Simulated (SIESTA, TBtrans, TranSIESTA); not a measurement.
# Transport through 4 layers of LiF(001) between Ag(100) leads (relaxed at zero bias, lead layers held), part 3 of 4

Which level of theory is enough for the transmission of 4 layers of LiF(001) between Ag(100) leads (relaxed at zero bias, lead layers held)? The current runs along the third cell vector; the first and last atoms are layers of the leads.

SIESTA 5.4.2, TranSIESTA 5.4.2 and TBtrans 5.4.2; PBE, numerical atomic orbitals (DZP), PseudoDojo norm-conserving files converted to PSML; other levels are named step by step (the session's first sound run).

So far. Step 3 (Bulk run of the lead): SIESTA lists orbital radii in bohr. The longest on the lead's atoms, 6.90 bohr, is 3.65 Å, so two such orbitals overlap up to 7.30 Å; the nearest atoms of layers two apart are 10.58 Å apart. The projectors of the pseudopotentials let the Hamiltonian reach a little farther than the overlap. Step 4 (The junction at zero bias): The open region is not held to a fixed charge; it ends 0.0051 electron under neutrality, which is small.

## (5) Transmission at zero bias

This step: PBE, numerical atomic orbitals (DZP), PseudoDojo norm-conserving files converted to PSML; open system by non-equilibrium Green functions (TBtrans 5.4.2).

T(E) comes from the Green function of the saved Hamiltonian with both leads attached, energy by energy.

TBT.fdf reads:

```
TS.Voltage 0 eV
%block TBT.k
  18 0 0 0.0
  0 18 0 0.0
  0 0 1 0.0
%endblock TBT.k
%block TBT.Contour.line
  from -0.62 eV to 0.62 eV
  delta 0.04 eV
  method mid-rule
%endblock TBT.Contour.line
TBT.T.Bulk true
TBT.DOS.Gf true
TBT.T.Eig 0
TBT.Elecs.Eta 0.0001 eV
%include DEV.fdf
```

On the command line:

```console
> OMP_NUM_THREADS=1 mpirun -n 4 tbtrans TBT.fdf > dzp.tbt0.out
```

Log:

```text
[set-up: chosen lines alone; mixer, timer, moment and ruler lines and repeats of a warning are left out throughout]
                           *  WELCOME TO TBtrans  *
reinit: Reading from file TBT.fdf
reinit: System Label: DEV
tbt: Number of transport k-points = 164
tbt: Electronic temperature (reference)             =  300.0000 K
tbt: No applied bias
tbt:           >> Electrodes <<
tbt: >> Left
tbt:   Chemical shift                               =    0.000000 eV
tbt:   Electronic temperature                       =  300.000000 K
tbt:   Electrode self-energy imaginary Eta          =  0.1000E-03 eV
tbt: >> Right
tbt:   Chemical shift                               =    0.000000 eV
tbt:   Electronic temperature                       =  300.000000 K
tbt:   Electrode self-energy imaginary Eta          =  0.1000E-03 eV
ts:              >> TBtrans contour <<
 Left principal cell is perfect!
 Right principal cell is perfect!
Region (12): [A]-device
  [ 5 -- 16 ]
  [ 1 -- 4 ]
  [ 17 -- 20 ]
  [ 12 -- 16 ]
Region (4): [TRI] device region
tbt: [memory] sum of electrode and sparse: 6.282 MB
tbt: Estimated file size of DEV.TBT.nc: 5.964 MB
[...]
Currents (ensure entire Fermi function window):
Left -> Right, V [V] / I [A]:  0.00000     V /  0.00000     A
Left -> Right, V [V] / P [W]:  0.00000     V /  0.00000     W
```

It took 70 s on 4 MPI ranks of Arm Neoverse V1, shared host; peak memory 0.18 GiB.

Numbers from this step:

```
transmission at the Fermi level : 5.13e-6
open channels of the lead       : 0.9041
conductance                     : 5.14e-6 G₀
conductance per area            : 4.62e9 S/m²
thermopower                     : -2.833 μV/K
```

One spin. Transmission against energy, zero at the Fermi level:

```
energy (eV)  transmission
     -0.600        4.4e-6
     -0.560        4.5e-6
     -0.520        4.6e-6
     -0.480        4.6e-6
     -0.440        4.6e-6
     -0.400        4.6e-6
     -0.360        4.6e-6
     -0.320        4.7e-6
     -0.280        4.7e-6
     -0.240        4.8e-6
     -0.200        4.8e-6
     -0.160        4.9e-6
     -0.120        4.9e-6
     -0.080        5.0e-6
     -0.040        5.1e-6
      0.000        5.1e-6
      0.040        5.2e-6
      0.080        5.3e-6
      0.120        5.4e-6
      0.160        5.5e-6
      0.200        5.6e-6
      0.240        5.7e-6
      0.280        5.8e-6
      0.320        5.9e-6
      0.360        6.1e-6
      0.400        6.2e-6
      0.440        6.3e-6
      0.480        6.5e-6
      0.520        6.7e-6
      0.560        6.9e-6
      0.600        7.3e-6
```

At the mean Fermi level; k in fractions of b1, b2. Transmission by k, the first 40 of 164 rows:

```
      k1       k2    weight         t
 -0.4444        0  0.006173   2.69e-6
 -0.3889        0  0.006173   1.16e-6
 -0.3333        0  0.006173   1.32e-5
 -0.2778        0  0.006173   3.08e-5
 -0.2222        0  0.006173   3.71e-5
 -0.1667        0  0.006173   1.87e-5
 -0.1111        0  0.006173   9.13e-7
-0.05556        0  0.006173   5.62e-6
       0        0  0.003086   1.42e-5
     0.5        0  0.003086  5.67e-13
 -0.4444  0.05556  0.006173   1.65e-6
 -0.3889  0.05556  0.006173   1.05e-6
 -0.3333  0.05556  0.006173   9.96e-6
 -0.2778  0.05556  0.006173   2.32e-5
 -0.2222  0.05556  0.006173   3.12e-5
 -0.1667  0.05556  0.006173   1.99e-5
 -0.1111  0.05556  0.006173   2.91e-6
-0.05556  0.05556  0.006173   1.35e-6
       0  0.05556  0.006173   5.62e-6
 0.05556  0.05556  0.006173   1.35e-6
  0.1111  0.05556  0.006173   2.91e-6
  0.1667  0.05556  0.006173   1.99e-5
  0.2222  0.05556  0.006173   3.12e-5
  0.2778  0.05556  0.006173   2.32e-5
  0.3333  0.05556  0.006173   9.96e-6
  0.3889  0.05556  0.006173   1.05e-6
  0.4444  0.05556  0.006173   1.65e-6
     0.5  0.05556  0.006173  3.84e-13
 -0.4444   0.1111  0.006173   3.66e-7
 -0.3889   0.1111  0.006173   4.71e-7
 -0.3333   0.1111  0.006173   3.10e-6
 -0.2778   0.1111  0.006173   7.58e-6
 -0.2222   0.1111  0.006173   1.52e-5
 -0.1667   0.1111  0.006173   1.86e-5
 -0.1111   0.1111  0.006173   1.09e-5
-0.05556   0.1111  0.006173   2.91e-6
       0   0.1111  0.006173   9.13e-7
 0.05556   0.1111  0.006173   2.91e-6
  0.1111   0.1111  0.006173   1.09e-5
  0.1667   0.1111  0.006173   1.86e-5
```

Mulliken DOS an atom, one spin over height of the atomic layer and energy from the Fermi level.

log10 of the mean of each cell in states/eV. Values, 12 rows by 8 columns:
```
-1.0 -0.9 -1.9 -3.7 -3.7 -1.9 -0.9 -1.0
-1.0 -0.8 -1.8 -3.8 -3.8 -1.8 -0.8 -1.0
-1.1 -0.9 -1.9 -3.9 -3.9 -1.9 -0.9 -1.1
-1.0 -0.9 -1.9 -3.9 -3.9 -1.9 -0.9 -1.0
-1.0 -0.9 -1.9 -4.0 -4.0 -1.9 -0.9 -1.0
-1.0 -0.9 -1.9 -4.0 -4.0 -1.9 -0.9 -1.0
-1.0 -0.9 -2.0 -4.0 -4.0 -2.0 -0.9 -1.0
-1.0 -0.9 -2.0 -4.0 -4.0 -2.0 -0.9 -1.0
-1.0 -0.9 -2.0 -4.1 -4.1 -2.0 -0.9 -1.0
-0.9 -0.9 -2.0 -4.1 -4.1 -2.0 -0.9 -0.9
-0.9 -0.8 -2.0 -4.0 -4.0 -2.0 -0.8 -0.9
-1.0 -0.9 -2.0 -4.0 -4.0 -2.0 -0.9 -1.0
```
Columns: height of the atomic layer (Å) from 9.35 to 25.0 (not evenly spaced); rows upwards: energy from the Fermi level (eV) from -0.6 to 0.6.

One spin. Table of open channels of the lead by energy, zero at the Fermi level:

```
energy (eV)  open channels of the lead
     -0.600                      0.818
     -0.560                      0.842
     -0.520                      0.867
     -0.480                      0.867
     -0.440                      0.867
     -0.400                      0.892
     -0.360                      0.892
     -0.320                      0.892
     -0.280                      0.904
     -0.240                      0.904
     -0.200                      0.929
     -0.160                      0.929
     -0.120                      0.929
     -0.080                      0.904
     -0.040                      0.904
      0.000                      0.904
      0.040                      0.904
      0.080                      0.929
      0.120                      0.929
      0.160                      0.929
      0.200                      0.929
      0.240                      0.929
      0.280                      0.953
      0.320                      0.953
      0.360                      0.953
      0.400                      0.929
      0.440                      0.953
      0.480                      0.953
      0.520                      0.953
      0.560                      0.966
      0.600                      0.966
```

One spin; device region. Density of states, device against energy, zero at the Fermi level; read off at these points:

```
energy (eV)  density of states, device (states/eV)
     -0.600                                  0.435
     -0.560                                  0.522
     -0.520                                  0.630
     -0.480                                  0.585
     -0.440                                  0.553
     -0.400                                  0.569
     -0.360                                  0.567
     -0.320                                  0.545
     -0.280                                  0.524
     -0.240                                  0.514
     -0.200                                  0.519
     -0.160                                  0.525
     -0.120                                  0.515
     -0.080                                  0.497
     -0.040                                  0.493
      0.000                                  0.487
      0.040                                  0.482
      0.080                                  0.491
      0.120                                  0.495
      0.160                                  0.494
      0.200                                  0.491
      0.240                                  0.488
      0.280                                  0.492
      0.320                                  0.491
      0.360                                  0.487
      0.400                                  0.471
      0.440                                  0.484
      0.480                                  0.731
      0.520                                  0.490
      0.560                                  0.503
      0.600                                  0.522
```

The conductance is 5.1e-6 G0. The thermopower is negative, since T(E) rises through the Fermi level. By hand: With G0 = 2e²/h = 77.48 µS, G = 5.1e-6 × 77.48 µS = 4.0e-4 µS, a resistance of 2.51 GΩ a cell. Mott's formula S = −(π²k²T/3e) d ln T/dE has the factor 7.33 µV/K × eV at 300 K; T(−0.05 eV) = 5.04e-6 and T(+0.05 eV) = 5.24e-6 give a slope of 0.388 per eV and S ≈ -2.84 µV/K, against -2.83 from the full integral. Per area that is a resistance of 216 Ω µm². The largest transmission lies at k = (-0.22, 0.00), 3.7e-5.

## (6) The junction at zero bias, case periodic cell

This step: PBE, numerical atomic orbitals (DZP), PseudoDojo norm-conserving files converted to PSML; periodic run of the junction (SIESTA 5.4.2).

Changed here: periodic cell. A periodic run needs no contour and no self-energies in its cycle; at zero bias it agrees with the open one where the leads screen well.

DEV.fdf reads:

```
SystemLabel DEV
NumberOfAtoms 20
NumberOfSpecies 3
%block ChemicalSpeciesLabel
  1 47 Ag
  2 9 F
  3 3 Li
%endblock ChemicalSpeciesLabel
LatticeConstant 1.0 Ang
%block LatticeVectors
  2.934493 0.000000 0.000000
  0.000000 2.934493 0.000000
  0.000000 0.000000 34.375000
%endblock LatticeVectors
AtomicCoordinatesFormat Ang
%block AtomicCoordinatesAndAtomicSpecies
  0.000000 0.000000 1.037500 1
  1.467247 1.467247 3.112500 1
  0.000000 0.000000 5.187500 1
  1.467247 1.467247 7.262500 1
  0.000000 0.000000 9.346991 1
  1.467246 1.467246 11.381166 1
  1.467246 1.467246 14.179296 2
  0.000000 0.000000 14.198478 3
  -0.000000 -0.000000 16.187589 2
  1.467247 1.467247 16.177775 3
  1.467246 1.467246 18.187433 2
  0.000000 0.000000 18.197260 3
  0.000000 0.000000 20.195615 2
  1.467247 1.467247 20.176568 3
  -0.000000 0.000000 22.993995 1
  1.467246 1.467246 25.028060 1
  0.000000 0.000000 27.112500 1
  1.467247 1.467247 29.187500 1
  0.000000 0.000000 31.262500 1
  1.467247 1.467247 33.337500 1
%endblock AtomicCoordinatesAndAtomicSpecies
XC.Functional GGA
XC.Authors PBE
PAO.BasisSize DZP
PAO.EnergyShift 0.01 Ry
PAO.SplitNorm 0.15
Mesh.Cutoff 300 Ry
ElectronicTemperature 300 K
Spin non-polarized
MaxSCFIterations 200
SCF.MustConverge true
SCF.DM.Tolerance 0.0001
SCF.H.Tolerance 0.001 eV
SCF.Mixer.Method Pulay
SCF.Mixer.Weight 0.05
SCF.Mixer.History 10
WriteMullikenPop 1
PAO.Polarization.NonPerturbative true
%block kgrid.MonkhorstPack
  10 0 0 0.0
  0 10 0 0.0
  0 0 2 0.0
%endblock kgrid.MonkhorstPack
%block TS.Elecs
  Left
  Right
%endblock TS.Elecs
%block TS.Elec.Left
  HS ELEC.TSHS
  DM-init bulk
  chemical-potential Left
  semi-inf-direction -A3
  electrode-position 1
  bulk true
  Eta 0.0001 eV
  Out-of-core true
  tbt.Out-of-core false
%endblock TS.Elec.Left
%block TS.Elec.Right
  HS ELEC.TSHS
  DM-init bulk
  chemical-potential Right
  semi-inf-direction +A3
  electrode-position end -1
  bulk true
  Eta 0.0001 eV
  Out-of-core true
  tbt.Out-of-core false
%endblock TS.Elec.Right
%block TS.ChemPots
  Left
  Right
%endblock TS.ChemPots
%block TS.ChemPot.Left
  mu V/2
  contour.eq
    begin
      C-Left
      T-Left
    end
%endblock TS.ChemPot.Left
%block TS.Contour.C-Left
  part circle
  from -110.0 eV + V/2 to -10 kT + V/2
  points 40
  method g-legendre
%endblock TS.Contour.C-Left
%block TS.Contour.T-Left
  part tail
  from prev to inf
  points 10
  method g-fermi
%endblock TS.Contour.T-Left
%block TS.ChemPot.Right
  mu -V/2
  contour.eq
    begin
      C-Right
      T-Right
    end
%endblock TS.ChemPot.Right
%block TS.Contour.C-Right
  part circle
  from -110.0 eV - V/2 to -10 kT - V/2
  points 40
  method g-legendre
%endblock TS.Contour.C-Right
%block TS.Contour.T-Right
  part tail
  from prev to inf
  points 10
  method g-fermi
%endblock TS.Contour.T-Right
TS.Elecs.Neglect.Principal true
TS.Contours.Eq.Pole 2.5 eV
%block TS.Contours.nEq
  neq
%endblock TS.Contours.nEq
%block TS.Contour.nEq.neq
  part line
  from -|V|/2 - 5 kT to |V|/2 + 5 kT
  delta 0.02 eV
  method mid-rule
%endblock TS.Contour.nEq.neq
Diag.ParallelOverK true
SaveElectrostaticPotential true
DM.UseSaveDM true
SolutionMethod diagon
TS.HS.Save true
```

On the command line:

```console
> OMP_NUM_THREADS=1 mpirun -n 4 siesta DEV.fdf > periodic.scf0.out
```

Log:

```text
[...]
initatomlists: Number of atoms, orbitals, and projectors:     20   304   300
siesta: k-grid: Number of k-points = 116
Attempting to read DM from file... Failed...
InitMesh: MESH = 32 x 32 x 360 = 368640
[...]
iscf     Eharris(eV)        E_KS(eV)     FreeEng(eV)     dDmax    Ef(eV) dHmax(eV)
[...]
scf:   24   -54084.342999   -54084.342998   -54084.360138  0.000086 -3.573940  0.002081
   scf:   25   -54084.342999   -54084.342999   -54084.360138  0.000051 -3.573965  0.001769
   scf:   26   -54084.343001   -54084.343000   -54084.360138  0.000087 -3.574006  0.001181
   scf:   27   -54084.343002   -54084.343001   -54084.360138  0.000051 -3.573970  0.000718
[...]
SCF Convergence by DM+H criterion
max |DM_out - DM_in|         :     0.0000507002
max |H_out - H_in|      (eV) :     0.0007175551
SCF cycle converged after 27 iterations
siesta:         Total =  -54084.343001
siesta:         Fermi =      -3.573970
Job completed
```

Elapsed: 2 min, on 4 MPI ranks; peak memory 1 GiB.

Counted from each run's Fermi level, the end layer's on-site energies lie 0.018 eV from those of the bulk electrode, a small step on average.

## (7) T(E) at 0 V, case periodic cell

This step: PBE, numerical atomic orbitals (DZP), PseudoDojo norm-conserving files converted to PSML; Hamiltonian of the periodic cell between leads' self-energies (TBtrans 5.4.2).

Edit TBT.fdf of step 5 so:

```diff
@@ -1,2 +1,3 @@
 TS.Voltage 0 eV
+TBT.HS DEV.TSHS
 %block TBT.k
```

On the command line:

```console
> OMP_NUM_THREADS=1 mpirun -n 4 tbtrans TBT.fdf > periodic.tbt0.out
```

Log:

```text
[set-up: chosen lines alone; mixer, timer, moment and ruler lines and repeats of a warning are left out throughout]
                           *  WELCOME TO TBtrans  *
reinit: Reading from file TBT.fdf
reinit: System Label: DEV
tbt: Number of transport k-points = 164
tbt: Electronic temperature (reference)             =  300.0000 K
tbt: No applied bias
tbt:           >> Electrodes <<
tbt: >> Left
tbt:   Chemical shift                               =    0.000000 eV
tbt:   Electronic temperature                       =  300.000000 K
[...]
tbt:   Chemical shift                               =    0.000000 eV
tbt:   Electronic temperature                       =  300.000000 K
tbt:   Electrode self-energy imaginary Eta          =  0.1000E-03 eV
ts:              >> TBtrans contour <<
 Left principal cell is perfect!
 Right principal cell is perfect!
Region (12): [A]-device
  [ 5 -- 16 ]
  [ 1 -- 4 ]
  [ 17 -- 20 ]
  [ 12 -- 16 ]
Region (4): [TRI] device region
tbt: [memory] sum of electrode and sparse: 6.282 MB
tbt: Estimated file size of DEV.TBT.nc: 5.964 MB
[...]
Currents (ensure entire Fermi function window):
Left -> Right, V [V] / I [A]:  0.00000     V /  0.00000     A
Left -> Right, V [V] / P [W]:  0.00000     V /  0.00000     W
```

Elapsed: 68 s, on 4 MPI ranks; peak memory 0.19 GiB.

One spin. Table of transmission by energy, zero at the Fermi level:

```
energy (eV)  transmission
     -0.600        3.3e-6
     -0.560        3.4e-6
     -0.520        3.4e-6
     -0.480        3.5e-6
     -0.440        3.6e-6
     -0.400        3.7e-6
     -0.360        3.7e-6
     -0.320        3.8e-6
     -0.280        3.9e-6
     -0.240        4.0e-6
     -0.200        4.1e-6
     -0.160        4.1e-6
     -0.120        4.2e-6
     -0.080        4.3e-6
     -0.040        4.5e-6
      0.000        4.6e-6
      0.040        4.7e-6
      0.080        4.9e-6
      0.120        5.0e-6
      0.160        5.2e-6
      0.200        5.4e-6
      0.240        5.6e-6
      0.280        5.8e-6
      0.320        6.0e-6
      0.360        6.2e-6
      0.400        6.4e-6
      0.440        6.6e-6
      0.480        6.9e-6
      0.520        7.1e-6
      0.560        7.4e-6
      0.600        7.7e-6
```

The conductance is 4.6e-6 G0, 10 % under that of the case PBE, DZP. The thermopower is negative, since T(E) rises through the Fermi level. Per area that is a resistance of 241 Ω µm².

## (8) Self-consistent junction, 0 V, case basis SZP, periodic cell

This step: PBE, numerical atomic orbitals (SZP), PseudoDojo norm-conserving files converted to PSML; periodic run of the junction (SIESTA 5.4.2).

Changed here: basis SZP, periodic cell. A smaller basis is cheaper as a rule and a larger one more complete; the conductance shows what that is worth. The electrode was run again at this level first.

Edit DEV.fdf of step 6 so:

```diff
@@ -39,3 +39,3 @@
 XC.Authors PBE
-PAO.BasisSize DZP
+PAO.BasisSize SZP
 PAO.EnergyShift 0.01 Ry
```

On the command line:

```console
> OMP_NUM_THREADS=1 mpirun -n 4 siesta DEV.fdf > szp.scf0.out
```

Log:

```text
[...]
initatomlists: Number of atoms, orbitals, and projectors:     20   212   300
siesta: k-grid: Number of k-points = 116
Attempting to read DM from file... Failed...
InitMesh: MESH = 32 x 32 x 360 = 368640
[...]
iscf     Eharris(eV)        E_KS(eV)     FreeEng(eV)     dDmax    Ef(eV) dHmax(eV)
[...]
scf:   21   -54080.427376   -54080.427376   -54080.445369  0.000024 -3.558657  0.008130
   scf:   22   -54080.427362   -54080.427370   -54080.445373  0.000188 -3.559159  0.001564
   scf:   23   -54080.427369   -54080.427370   -54080.445373  0.000009 -3.559178  0.001078
   scf:   24   -54080.427368   -54080.427369   -54080.445373  0.000011 -3.559235  0.000658
[...]
SCF Convergence by DM+H criterion
max |DM_out - DM_in|         :     0.0000106879
max |H_out - H_in|      (eV) :     0.0006584581
SCF cycle converged after 24 iterations
siesta:         Total =  -54080.427369
siesta:         Fermi =      -3.559235
Job completed
```

Elapsed: 53 s, on 4 MPI ranks; peak memory 0.91 GiB.

Counted from each run's Fermi level, the end layer's on-site energies lie 0.026 eV from those of the bulk electrode, a small step on average.

## (9) T(E) at 0 V, case basis SZP, periodic cell

This step: PBE, numerical atomic orbitals (SZP), PseudoDojo norm-conserving files converted to PSML; Hamiltonian of the periodic cell between leads' self-energies (TBtrans 5.4.2).

TBT.fdf is that of step 7.

On the command line:

```console
> OMP_NUM_THREADS=1 mpirun -n 4 tbtrans TBT.fdf > szp.tbt0.out
```

Log:

```text
[set-up: chosen lines alone; mixer, timer, moment and ruler lines and repeats of a warning are left out throughout]
                           *  WELCOME TO TBtrans  *
reinit: Reading from file TBT.fdf
reinit: System Label: DEV
tbt: Number of transport k-points = 164
tbt: Electronic temperature (reference)             =  300.0000 K
tbt: No applied bias
tbt:           >> Electrodes <<
tbt: >> Left
tbt:   Chemical shift                               =    0.000000 eV
tbt:   Electronic temperature                       =  300.000000 K
[...]
tbt:   Chemical shift                               =    0.000000 eV
tbt:   Electronic temperature                       =  300.000000 K
tbt:   Electrode self-energy imaginary Eta          =  0.1000E-03 eV
ts:              >> TBtrans contour <<
 Left principal cell is perfect!
 Right principal cell is perfect!
Region (12): [A]-device
  [ 5 -- 16 ]
  [ 1 -- 4 ]
  [ 17 -- 20 ]
  [ 12 -- 16 ]
Region (3): [TRI] device region
tbt: [memory] sum of electrode and sparse: 4.032 MB
tbt: Estimated file size of DEV.TBT.nc: 4.179 MB
[...]
Currents (ensure entire Fermi function window):
Left -> Right, V [V] / I [A]:  0.00000     V /  0.00000     A
Left -> Right, V [V] / P [W]:  0.00000     V /  0.00000     W
```

The job ended after 26 s (4 MPI ranks; peak memory 0.2 GiB).

One spin. Table of transmission by energy, zero at the Fermi level:

```
energy (eV)  transmission
     -0.600        3.8e-6
     -0.560        3.7e-6
     -0.520        3.7e-6
     -0.480        3.7e-6
     -0.440        3.6e-6
     -0.400        3.6e-6
     -0.360        3.6e-6
     -0.320        3.6e-6
     -0.280        3.6e-6
     -0.240        3.6e-6
     -0.200        3.6e-6
     -0.160        3.5e-6
     -0.120        3.5e-6
     -0.080        3.5e-6
     -0.040        3.5e-6
      0.000        3.5e-6
      0.040        3.6e-6
      0.080        3.6e-6
      0.120        3.6e-6
      0.160        3.6e-6
      0.200        3.6e-6
      0.240        3.7e-6
      0.280        3.7e-6
      0.320        3.7e-6
      0.360        3.8e-6
      0.400        3.8e-6
      0.440        3.8e-6
      0.480        3.9e-6
      0.520        3.9e-6
      0.560        3.9e-6
      0.600        4.0e-6
```

The conductance is 3.6e-6 G0, 31 % under that of the case PBE, DZP. Per area that is a resistance of 313 Ω µm².

[end of part 3 of 4]

[Logs are printed without paths, hosts, clocks, repeated set-up lines and the standing remarks that a program may print on its own settings, such as how far it seeks lower states.]

[Hosts, paths, dates, database ids (printed as entryN), source tags and the programs' standing remarks are cut or masked in the printed files.]

[The hand estimate by Mott's formula is printed only where it lies within 25 % of the full integral.]
